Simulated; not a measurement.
# Bands by layer and vacuum level of the (110) face of zinc-blende BN (10-atom slab), part 2 of 3

How far below the vacuum do the levels of the (110) face of zinc-blende BN (10-atom slab) lie, and where along the normal do they sit?

DFT, PBEsol, plane-wave PAW, scalar-relativistic; PAW set soft_1.

So far, gap on the k-mesh (eV): step 2 (relaxation) 2.12.

## 3. Bands by layer

The main run: bands along the zone's path, each state's share in the top and middle regions, the DOS and the planar potential.

Contents of input.yaml:

```yaml
crystal:
  lattice:
    - [2.556191014, 0.0, 0.0]
    - [0.0, 3.615, 0.0]
    - [0.0, 0.0, 19.412382028]
  atoms:
    - { symbol: "N", position: [0.5, 0.2322896653, 0.6311607953] }
    - { symbol: B, position: [0.0, 0.0491476503, 0.6200739819] }
    - { symbol: B, position: [0.5, 0.4989982471, 0.5681770092] }
    - { symbol: "N", position: [1.0, 0.7422193633, 0.56707913] }
    - { symbol: B, position: [0.0, 0.0, 0.5] }
    - { symbol: "N", position: [0.5, 0.25, 0.5] }
    - { symbol: B, position: [0.5, 0.4989982471, 0.4318229908] }
    - { symbol: "N", position: [1.0, 0.7422193633, 0.43292087] }
    - { symbol: B, position: [0.0, 0.0491476503, 0.3799260181] }
    - { symbol: "N", position: [0.5, 0.2322896653, 0.3688392047] }
kpoints:
  mp_grid: { grid: [10, 8, 1] }
scf:
  occupations: { method: fermi_dirac, width: 0.02 }
  n_extra_bands: 10
hamiltonian:
  xc: pbesol
  pseudopotentials: { kind: paw, paw: { folder: soft_1 }, xc_functional: pbe }
output:
  forces: true
  write_potential: true
  volumetric_format: []
  dos:
    projected: true
    de: 0.05
    e_range: [-30, 12]
    method: { smearing: { sigma: 0.12, scheme: gaussian } }
  eigenstates:
    kpoints:
      - [0.5, 0.0, 0.0]
      - [0.46428571, 0.0, 0.0]
      - [0.42857143, 0.0, 0.0]
      - [0.39285714, 0.0, 0.0]
      - [0.35714286, 0.0, 0.0]
      - [0.32142857, 0.0, 0.0]
      # [... 40 more points ...]
      - [0.5, 0.1, 0.0]
      - [0.5, 0.05, 0.0]
    e_range: [-8.0, 6.0]
    unfold:
      supercell_matrix: [[1, 0, 0], [0, 1, 0], [0, 0, 1]]
      layers:
        axis: 3
        edges: [0.162786, 0.445754, 0.445854, 0.555033, 0.555133, 0.837214]
```

Started as:

```
$ dft run input.yaml --threads 4 --pin off --max-ram 11264MiB --backend cpu --events-out ev --progress --plain --runs-dir out
```

Numbers of over 12 decimals in the logs are rounded to 6 here.

The program printed:

```text
[...]
Crystal: 10 atoms, lattice volume = 179.383 Å³
Basis set: ecut = 420 eV, 3537 PW (Γ), exchange–correlation on 36×50×270 points (8 copies of the dense FFT grid, shifted against one another)
Bands: 30, of which v1, the nominal top of the filled ones, is band 20 counted from 1 (19 counted from 0)
Symmetry: 4 space group operations
[...]
k-points: 30 of 80 (time reversal used)
[...]
SCF iter   1: F=—  HF=-2671.675545 eV  |F-HF|=—  |Δ(HF+E_count)|=         —  Δρ=1.04e-1  dr2=1.81e1  ethr=3.10e-3  ⟨swp⟩=9.5  Hψ=5890  notcnv=0  defer=2
[...]
SCF iter   9: F=-2665.553344 eV  HF=-2665.553344 eV  |F-HF|=1.46e-8  |Δ(HF+E_count)|=   2.15e-7  Δρ=4.13e-6  dr2=3.14e-8  ethr=2.50e-10  ⟨swp⟩=28.0  Hψ=10759  notcnv=0
SCF 1 converged in 9 iterations: F = -2665.553344 eV  dr2 = 3.14e-8
[...]
NSCF: frozen V_eff on 48 k-points
[...]
SCF converged after 9 iterations
Free energy (F): -2665.553344 eV
[...]
Internal energy: -2665.553344 eV  (E = F + TS)
E sigma→0 (E₀):  -2665.553344 eV
Fermi energy:    0.400458 eV
[...]
--- Forces (eV/Å), atoms counted from 1 ---
  atom   1  N      0.00000000     0.01394544    -0.00829803
  atom   2  B      0.00000000    -0.00421543     0.00657496
  atom   3  B     -0.00000000    -0.00356528     0.00780876
  atom   4  N      0.00000000    -0.00368877    -0.01689989
  atom   5  B      0.00000000     0.06060685     0.00000000
  atom   6  N      0.00000000    -0.06555562     0.00000000
  atom   7  B     -0.00000000    -0.00356528    -0.00780876
  atom   8  N      0.00000000    -0.00368877     0.01689989
  atom   9  B      0.00000000    -0.00421543    -0.00657496
  atom  10  N      0.00000000     0.01394544     0.00829803
  max |Σ_I F_I| component: 3.13e-6 eV/Å
--- Band table (eV; the first three rows and the last of 30) ---
  k-point 0: bands = [... 16 lower, -2.3509, -1.5251, -1.2785, -0.7990, 3.6163, 4.7401, 4.8885, 5.7049, ... 6 higher]
  k-point 1: bands = [... 16 lower, -2.4736, -1.7724, -1.0520, -1.0381, 3.6765, 4.7472, 4.8802, 5.8543, ... 6 higher]
  k-point 2: bands = [... 16 lower, -2.8094, -2.3949, -1.4791, -0.7916, 3.7332, 4.5066, 5.2863, 6.3198, ... 6 higher]
  k-point 29: bands = [... 16 lower, -4.0276, -3.6168, -1.2540, -0.6604, 2.8883, 3.5237, 7.7028, 8.9990, ... 6 higher]
```

Wall time 30 s (4 threads of Intel Xeon at 2.50GHz (Skylake/Cascade Lake), shared host); peak memory 0.6 GiB.

In the SCF lines HF is the Harris–Foulkes energy and dr2 the Hartree energy of the density residual, in eV; the loop may stop once dr2 is under the threshold and the program's other checks hold. Hψ counts applications of the Hamiltonian.

This step gave:

| Quantity | Value |
| --- | --- |
| free energy | -2665.5533 eV |
| Fermi energy | 0.4005 eV |
| zero of energy | valence-band maximum |
| share of occupied states in no projected shell | 0.0053 of the occupied states in the window |

A(k,E), total over k along the path and E. Zero: valence-band maximum.

Ten even steps from '_' (0.05 eV⁻¹) to '@' (5.09 eV⁻¹), each cell a mean:
```
__..--__________________________________________..::--..____
..--..______________________________________________..==::..
--::__________________________________________________..----
..________________________________________________________..
____________________________________________________________
____________________________________________________________
____________________________________________________________
..__________..::::::::::::::......::::::::::::::::::::......
::::::..::::====--====::::::--==------------::::::::....::::
::::::::::--..::----::::::::........................::::::::
....::::::__..::::::::::..________________________________..
____________..::::::::----..........________________________
__________..--::......--****++========::::..________________
____..::::====--======****##@@@@**++++==--==--::::..________
..::::::::==----::--==::::==******======--..--====++----::..
++==----====----::::....::==++**==--....--::--======++====++
----==--==----::::....::++**======--....::==--::::--::------
::::--======----++==--==**::....====--::--++--..__..::::::::
++++--====--::----==**++::______::====::::::--::..::--++**++
==--==++::..--====------__________::--==..__..++********====
--::==--....::::..__::....________..--::..__..----====--==--
------..::::::______..__..::::::::::----::::::::::..__..::--
```
Columns: k along the path (Å⁻¹) from 0 to 4.20; rows upwards: E (eV) from -6.64 to 3.32.

A(k,E), top over k along the path and E. Zero: valence-band maximum.

Ten even steps from '_' (0.02 eV⁻¹) to '@' (1.51 eV⁻¹), each cell a mean:
```
__..++..______________________________________....--++::____
::++::______________________________________________::**==::
++--__________________________________________________..==++
..________________________________________________________..
____________________________________________________________
____________________________________________________________
____________________________________________......__________
....________..::----------::::::::--------====--------::::..
------::--==**++++++++--::==++**++++++++++======----::::----
==--------==::::----::::----::::::::..............::--======
..::--==--....::::::::::....__________________________......
______..____..--------==--..........________________________
__________..--::......--****==========--::..________________
____..::::====--====++####%%@@@@**++++====++==--::....______
::----::::====------==--::++%%##**======::::==++++**==----::
**++====++++--------....::**%%%%++--....--::--++++++**++++**
++++++==++==--::::::::--**##++++**==....::==----------====++
::::::--++====++##**++**##--....++++--::--**--......::::::::
====--==++==--++==++%%**::______::****::::::==::::::--======
::--==++::::++++++==--==..________--==++..__..++********--::
--::==--..::--::....::::::________..==--..__..::--======++--
======..::--::______..__..----------====--::::::::..__..::==
```
Columns: k along the path (Å⁻¹) from 0 to 4.20; rows upwards: E (eV) from -6.64 to 3.32.

A(k,E), middle over k along the path and E. Zero: valence-band maximum.

Ten even steps from '_' (0.01 eV⁻¹) to '@' (2.17 eV⁻¹), each cell a mean:
```
____..______________________________________________________
______________________________________________________..____
..______________________________________________________....
____________________________________________________________
____________________________________________________________
____________________________________________________________
____________________________________________________________
______________..........____________________________________
__________......::::::..____....____________________________
__________..__..----::..____________________________________
______________::......::..__________________________________
____________..........::--..........________________________
__________..::..____..::++##**++++++==::....________________
______..::------======**++**@@@@##++++==----::....__________
....::..::------::::--::..--====++==--==--..::::::--::......
--::..::----::::::::..__..::::::::::....==::::--==----------
....::::--::::......__..::----::::::::__::==::::::--::......
::::====----::..::....::==..__..::..--::::==::____..::--::::
++##====--::....::::====..______....::......--....::==####++
**====--..__..::::::::::__________....::..__..++++++++++++**
::..--::..__....____......________........__::--====--::--::
::::::..::..::______..____..........::..::..::::::..____..::
```
Columns: k along the path (Å⁻¹) from 0 to 4.20; rows upwards: E (eV) from -6.64 to 3.32.

Peaks of A(k,E) at the labelled points: for each region the eleven nearest the zero at most, each over 6 % of that point's highest, and the highest may be left out; weight and spread sum the levels within three half widths or 0.3 eV, so near peaks share levels. Peaks of the spectral function, the first 40 of 82 rows:

```csv
point,weight on,E (eV),A (1/eV),weight near the peak,rms spread of levels (eV)
X,total,-6.44,2.363,2,0.14
X,total,-6.24,2.438,2,0.14
X,total,-5.54,2.4,3,0.259
X,total,-5.18,2.764,3,0.259
X,total,-4.06,2.485,3,0.216
X,total,-3.74,2.993,3,0.216
X,total,-1.06,1.764,1,0
X,total,-0.38,1.758,1,0
X,total,2.16,2.132,2,0.154
X,total,2.38,2.13,2,0.154
X,top,-6.44,0.848,0.75,0.14
X,top,-6.26,0.873,0.75,0.14
X,top,-5.16,0.726,0.6,0.192
X,top,-4.08,1,1.157,0.227
X,top,-3.7,1.06,1.157,0.227
X,top,-1.06,0.845,0.487,0
X,top,-0.38,0.77,0.437,0
X,top,2.16,0.896,0.867,0.154
X,top,2.4,0.948,0.867,0.154
X,middle,-6.24,0.675,0.484,0.14
X,middle,-5.56,1.69,1.287,0.171
X,middle,-5.2,1.305,1.79,0.273
X,middle,-3.76,0.877,0.679,0.162
X,middle,-0.38,0.217,0.126,0
X,middle,2.12,0.337,0.261,0.141
Γ,total,-5.54,2.371,2,0.144
Γ,total,-5.34,2.494,3,0.351
Γ,total,-4.7,3.201,2,0.069
Γ,total,-3.8,1.994,1,0
Γ,total,-2.94,3.338,2,0.029
Γ,total,-1.68,1.88,1,0
Γ,total,-0.66,2.617,3,0.301
Γ,total,-0.16,2.016,2,0.24
Γ,top,-5.56,0.898,0.726,0.144
Γ,top,-5.34,0.882,1.105,0.359
Γ,top,-4.68,1.318,0.841,0.069
Γ,top,-3.8,0.669,0.329,0
Γ,top,-2.94,0.98,0.576,0.029
Γ,top,-1.68,0.776,0.429,0
Γ,top,-0.64,0.96,1.066,0.293
```

The DOS has structure finer than the step of the table below, so its rows give means over 1 eV, whole bins alone (the curve runs from -22.0 to 8.89 eV). Peaks (eV: height): total -5.1: 5.19, -4.7: 5.90, -2.9: 6.51, -0.6: 5.63; N 2p -5.1: 3.27, -4.7: 3.80, -2.9: 4.59, -0.6: 4.79; B 2p -5.1: 1.46, -4.7: 1.67, -2.9: 1.66, 4.4: 2.92; B 2s -15.7: 0.422, -9.4: 0.504, -8.6: 0.592, -7.6: 0.403; N 2s -17.8: 0.819, -17.3: 0.792, -15.7: 1.90, -14.9: 2.24.

DOS against E, zero at the valence-band maximum; means over each step; values in states/eV/cell:

```csv
E (eV),total,N 2p,B 2p,B 2s,N 2s
-21,1.5e-4,0,1.3e-5,6.8e-5,6.1e-5
-20,0.433,0.0165,0.0847,0.158,0.173
-19,0.749,0.0448,0.211,0.192,0.298
-18,1.28,0.0844,0.388,0.259,0.541
-17,1.42,0.0887,0.463,0.203,0.655
-16,2.79,0.123,0.870,0.327,1.45
-15,2.97,0.0937,1.05,0.162,1.65
-14,0.362,0.00579,0.140,0.00426,0.211
-13,0,0,0,0,0
-12,0,0,0,7.7e-7,0
-11,0.190,0.108,0.0433,0.0333,0.00329
-10,0.829,0.470,0.197,0.125,0.0308
-9,3.01,1.74,0.669,0.432,0.145
-8,2.64,1.64,0.448,0.409,0.125
-7,2.61,1.60,0.607,0.252,0.140
-6,2.98,1.86,0.786,0.224,0.0993
-5,4.52,2.88,1.29,0.224,0.109
-4,3.76,2.53,1.03,0.121,0.0562
-3,4.26,3.00,1.09,0.0846,0.0584
-2,1.11,0.836,0.237,0.0170,0.0132
-1,2.26,1.89,0.193,0.0174,0.135
0,1.82,1.61,0.104,0.00868,0.0695
1,0,0,0,0,0
2,0.0945,0.00740,0.0761,0.00242,0.00627
3,0.667,0.0717,0.523,0.0318,0.0250
4,1.99,0.275,1.44,0.153,0.0774
5,1.23,0.184,0.868,0.0720,0.0451
6,0.671,0.0537,0.284,0.0312,0.117
7,2.11,0.148,0.754,0.0774,0.295
8,2.86,0.260,0.820,0.117,0.261
```

Sums over each group's atoms; a table of it gives point samples, which can step over narrow peaks. DOS of the group against E, zero at the valence-band maximum; 7 of 20 lines; values in states/eV:

```csv
E (eV),layer 1: N 2p,other layers: N 2p,layer 3: N 2p,layer 2: N 2p,inner group: N 2p,layer 3: B 2p,layer 2: B 2p
-21,0,0,0,0,0,0,0
-20,0.00456,0.00456,0.00249,0.00310,0.00310,0.0143,0.0182
-19,0.00605,0.00605,0.0106,0.00894,0.00894,0.0493,0.0478
-18,0.0119,0.0119,0.0191,0.0142,0.0142,0.109,0.0630
-17,0.0113,0.0113,0.0157,0.0154,0.0154,0.109,0.0853
-16,0.0221,0.0221,0.0140,0.0308,0.0308,0.190,0.210
-15,0.0310,0.0310,0.0205,0.0182,0.0182,0.145,0.233
-14,2.9e-4,2.9e-4,1.0e-5,3.2e-5,3.2e-5,0.00336,0.00315
-13,0,0,0,0,0,0,0
-12,0,0,0,0,0,0,0
-11,0.00625,0.00625,0.0221,0.00999,0.00999,0.00478,0.00662
-10,0.0282,0.0282,0.0864,0.0799,0.0799,0.0382,0.0288
-9,0.200,0.200,0.402,0.464,0.464,0.174,0.136
-8,0.258,0.258,0.298,0.426,0.426,0.0889,0.0791
-7,0.200,0.200,0.190,0.425,0.425,0.129,0.0987
-6,0.264,0.264,0.205,0.359,0.359,0.100,0.129
-5,0.481,0.481,0.588,0.539,0.539,0.210,0.232
-4,0.474,0.474,0.446,0.562,0.562,0.221,0.205
-3,0.754,0.754,1.19,0.710,0.710,0.326,0.314
-2,0.0511,0.0511,0.135,0.115,0.115,0.0316,0.0287
-1,0.511,0.511,0.0939,0.0850,0.0850,0.0193,0.0285
0,0.409,0.409,0.102,0.0613,0.0613,0.00317,0.00759
1,0,0,0,0,0,0,0
2,4.9e-4,4.9e-4,1.3e-6,0.00209,0.00209,8.2e-4,0.00231
3,0.0292,0.0292,0.0134,0.0216,0.0216,0.0142,0.0215
4,0.0645,0.0645,0.0134,0.0477,0.0477,0.0287,0.0364
5,0.0718,0.0718,7.5e-4,0.0438,0.0438,0.00979,0.0617
6,0.0101,0.0101,0.00826,0.00800,0.00800,0.0715,0.0823
7,0.0447,0.0447,0.0498,0.0313,0.0313,0.404,0.229
8,0.0306,0.0306,0.0408,0.0589,0.0589,0.302,0.163
```

Simulated valence spectra by photon energy, shown to 13 eV, since a deeper line would dwarf them at some energies; the 100 % can be that line's tail at the edge; this run's widths, added to any smearing of the DOS itself: Gaussian 0.3 eV, Lorentzian 0.2 eV. The intensity by binding energy, zero at the valence-band maximum; values in % of the maximum within 13 eV:

```csv
binding energy (eV),21.2 eV,60 eV,1253.6 eV,1486.7 eV,5414.7 eV
-1,2.05,2.23,2.06,2.03,1.90
0,37.4,41.9,33.8,32.9,29.7
1,43.9,49.4,54.1,53.7,53.4
2,24.1,23.7,15.3,14.5,11.3
3,99.2,94.8,59.4,56.3,43.3
4,80.8,76.7,51.0,48.6,38.3
5,90.4,86.8,79.5,77.6,70.2
6,57.5,56.5,63.6,62.8,59.8
7,50.2,50.8,74.5,74.5,75.4
8,51.5,54.4,83.7,83.6,82.9
9,54.8,55.7,90.6,90.7,91.6
10,14.5,14.6,22.9,22.8,22.7
11,4.03,4.26,7.69,7.73,7.93
12,-,1.19,5.10,5.27,6.10
```

[end of part 2 of 3]

[Logs are printed without paths, hosts, clocks, repeated set-up lines and the standing remarks that a program may print on its own settings, such as how far it seeks lower states.]

[Hosts, paths, dates, database ids (printed as entryN), source tags and the programs' standing remarks are cut or masked in the printed files.]

[Maps of the electrostatic potential energy from the program leave out the sawtooth potential of an applied field or a dipole correction, so their vacuum need not be flat; work functions include it.]
